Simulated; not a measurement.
Computed results, one entry a study.

**Simulated STM of Fe monolayer on Mo(110), started antiferromagnetic**

The cell holds 10 atoms: 8 Mo and 2 Fe. Its edges and angles: a = 4.455 Å, b = 3.150 Å, c = 25.719 Å, α = 90.0°, β = 90.0°, γ = 90.0°. Vacuum lies along c.

```xyz
10
Lattice="4.4548 0.0000 0.0000 0.0000 3.1500 0.0000 0.0000 0.0000 25.7186" Properties=species:S:1:pos:R:3
Mo    0.0000    0.0000    8.5000
Mo    2.2274    1.5750    8.5000
Mo    0.0000    1.5750   10.7274
Mo    2.2274    0.0000   10.7274
Mo    0.0000    0.0000   12.9657
Mo    2.2274    1.5750   12.9657
Mo    0.0000    1.5750   15.2217
Mo    2.2274    0.0000   15.2217
Fe    0.0000    0.0000   17.1338
Fe    2.2274    1.5750   17.1338
```

```
method                                                                 : plane-wave DFT, PBE, built-in PAW; Tersoff-Hamann images (and 4 further levels or steps)
program                                                                : unnamed code
settings of one run                                                    : cutoff 420 eV, 14×20×1 k-mesh, Fermi-Dirac occupations, smearing width 0.05 eV, collinear spin, surface Fe monolayer on Mo(110), started antiferromagnetic, biases (-0.05, -0.4, -1.2, 0.05, 0.4, 1.2) V, heights (3, 4.5) Å, PAW set soft 2, starting moments 0 0 0 0 0 0 0 0 3 -3 μB
cost                                                                   : 6 runs, 53 min in all on 4 threads of Arm Neoverse V1, shared host (the runs of this entry)
notes                                                                  : In doubt: warnings of the run leave room for a lower electronic state, so energies may not be the lowest and differences between runs may mislead. The run is spin-polarised, with a total moment of 0.00 μB a cell (absolute 5.92). The program’s warnings: other magnetic order and xc potential rough in thin density. Windows of 0.1 eV or less hold few states of the mesh, so their images are sensitive to sampling. The in-plane cell was held at the value typed in, not relaxed. Spin-orbit coupling is left out, which matters for the bands of elements this heavy. The program flags that a lower electronic or magnetic state may exist in some of these runs, so differences between them are in doubt.
work function                                                          : 4.26 eV
filled states, sample bias -0.05 V, setpoint the mean density at 3 Å   : corrugation 0.034 Å, highest over Mo
filled states, sample bias -0.05 V, setpoint the mean density at 4.5 Å : corrugation 0.0088 Å, too flat to name a site
filled states, sample bias -0.4 V, setpoint the mean density at 3 Å    : corrugation 0.081 Å, highest over Mo
filled states, sample bias -0.4 V, setpoint the mean density at 4.5 Å  : corrugation 0.024 Å, highest over Mo
filled states, sample bias -1.2 V, setpoint the mean density at 3 Å    : corrugation 0.0086 Å, too flat to name a site
filled states, sample bias -1.2 V, setpoint the mean density at 4.5 Å  : corrugation 0.0049 Å, too flat to name a site
empty states, sample bias +0.05 V, setpoint the mean density at 3 Å    : corrugation 0.011 Å, highest 1.4 Å off the nearest upper atom (Fe)
empty states, sample bias +0.05 V, setpoint the mean density at 4.5 Å  : corrugation 0.0031 Å, too flat to name a site
empty states, sample bias +0.4 V, setpoint the mean density at 3 Å     : corrugation 0.028 Å, highest over Fe
empty states, sample bias +0.4 V, setpoint the mean density at 4.5 Å   : corrugation 0.0038 Å, too flat to name a site
empty states, sample bias +1.2 V, setpoint the mean density at 3 Å     : corrugation 0.048 Å, highest over Fe
empty states, sample bias +1.2 V, setpoint the mean density at 4.5 Å   : corrugation 0.0064 Å, too flat to name a site
```

The bright spots lie over Mo in the filled states and over a site between the upper atoms or, by bias and height, over Fe in the empty states, with corrugations from 0.0031 to 0.081 Å. Between 3 and 5 Å the density falls as exp(−2κz) with κ from 0.96 to 1.20 Å⁻¹, so the current drops by a factor of 6.8 to 11 per ångström.

[Logs are printed without paths, hosts, clocks, repeated set-up lines and the standing remarks that a program may print on its own settings, such as how far it seeks lower states.]

[Hosts, paths, dates, database ids (printed as entryN), source tags and the programs' standing remarks are cut or masked in the printed files.]
